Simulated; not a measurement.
# Calculated records

```
! title: Simulated STM of V monolayer on W(100), started antiferromagnetic
! method: plane-wave DFT, PBE, built-in PAW; Tersoff-Hamann images (and 1 further level or step)
! program: unnamed code
! settings of one run: cutoff 420 eV, 14×14×1 k-mesh, Fermi-Dirac occupations, smearing width 0.05 eV, collinear spin, surface V monolayer on W(100), started antiferromagnetic, biases (-0.3, -1, -2, 0.3, 1, 2) V, heights (3.5) Å, starting moments 0 0 0 0 0 0 0 0 0 0 3 -3 μB
! cost: 4 runs, 34 min in all on 4 threads of Arm Neoverse V2, shared host (the runs of this entry)
! notes: In doubt: warnings of the run leave room for a lower electronic state (in some of the runs), so energies may not be the lowest and differences between runs may mislead. The run is spin-polarised, with a total moment of 2.65 μB a cell (absolute 3.83). The program’s warnings: seeded moment not kept and xc potential rough in thin density. The in-plane cell was held at the value typed in, not relaxed. Spin-orbit coupling is left out, which matters for the bands of elements this heavy. The program flags that a lower electronic or magnetic state may exist in some of these runs, so differences between them are in doubt.
! work function: 3.51 eV
! filled states, sample bias -0.3 V, setpoint the mean density at 3.5 Å: corrugation 0.068 Å, highest over W
! filled states, sample bias -1 V, setpoint the mean density at 3.5 Å: corrugation 0.073 Å, highest over W
! filled states, sample bias -2 V, setpoint the mean density at 3.5 Å: corrugation 0.078 Å, highest over W
! empty states, sample bias +0.3 V, setpoint the mean density at 3.5 Å: corrugation 0.023 Å, highest 1.6 Å off the nearest upper atom (V)
! empty states, sample bias +1 V, setpoint the mean density at 3.5 Å: corrugation 0.13 Å, highest over V
! empty states, sample bias +2 V, setpoint the mean density at 3.5 Å: corrugation 0.21 Å, highest over V
CELL_PARAMETERS angstrom
4.46891 0.00000 0.00000
0.00000 4.46891 0.00000
0.00000 0.00000 24.84733
ATOMIC_POSITIONS crystal
W 0.00000 0.50000 0.34209
W 0.50000 0.00000 0.34209
W 0.00000 0.00000 0.40568
W 0.50000 0.50000 0.40568
W 0.00000 0.50000 0.46995
W 0.50000 0.00000 0.46995
W 0.00000 0.00000 0.53424
W 0.50000 0.50000 0.53424
W 0.00000 0.50000 0.59928
W 0.50000 0.00000 0.59928
V 0.00000 0.00000 0.65483
V 0.50000 0.50000 0.65483
```

[Logs are printed without paths, hosts, clocks, repeated set-up lines and the standing remarks that a program may print on its own settings, such as how far it seeks lower states.]

[Hosts, paths, dates, database ids (printed as entryN), source tags and the programs' standing remarks are cut or masked in the printed files.]
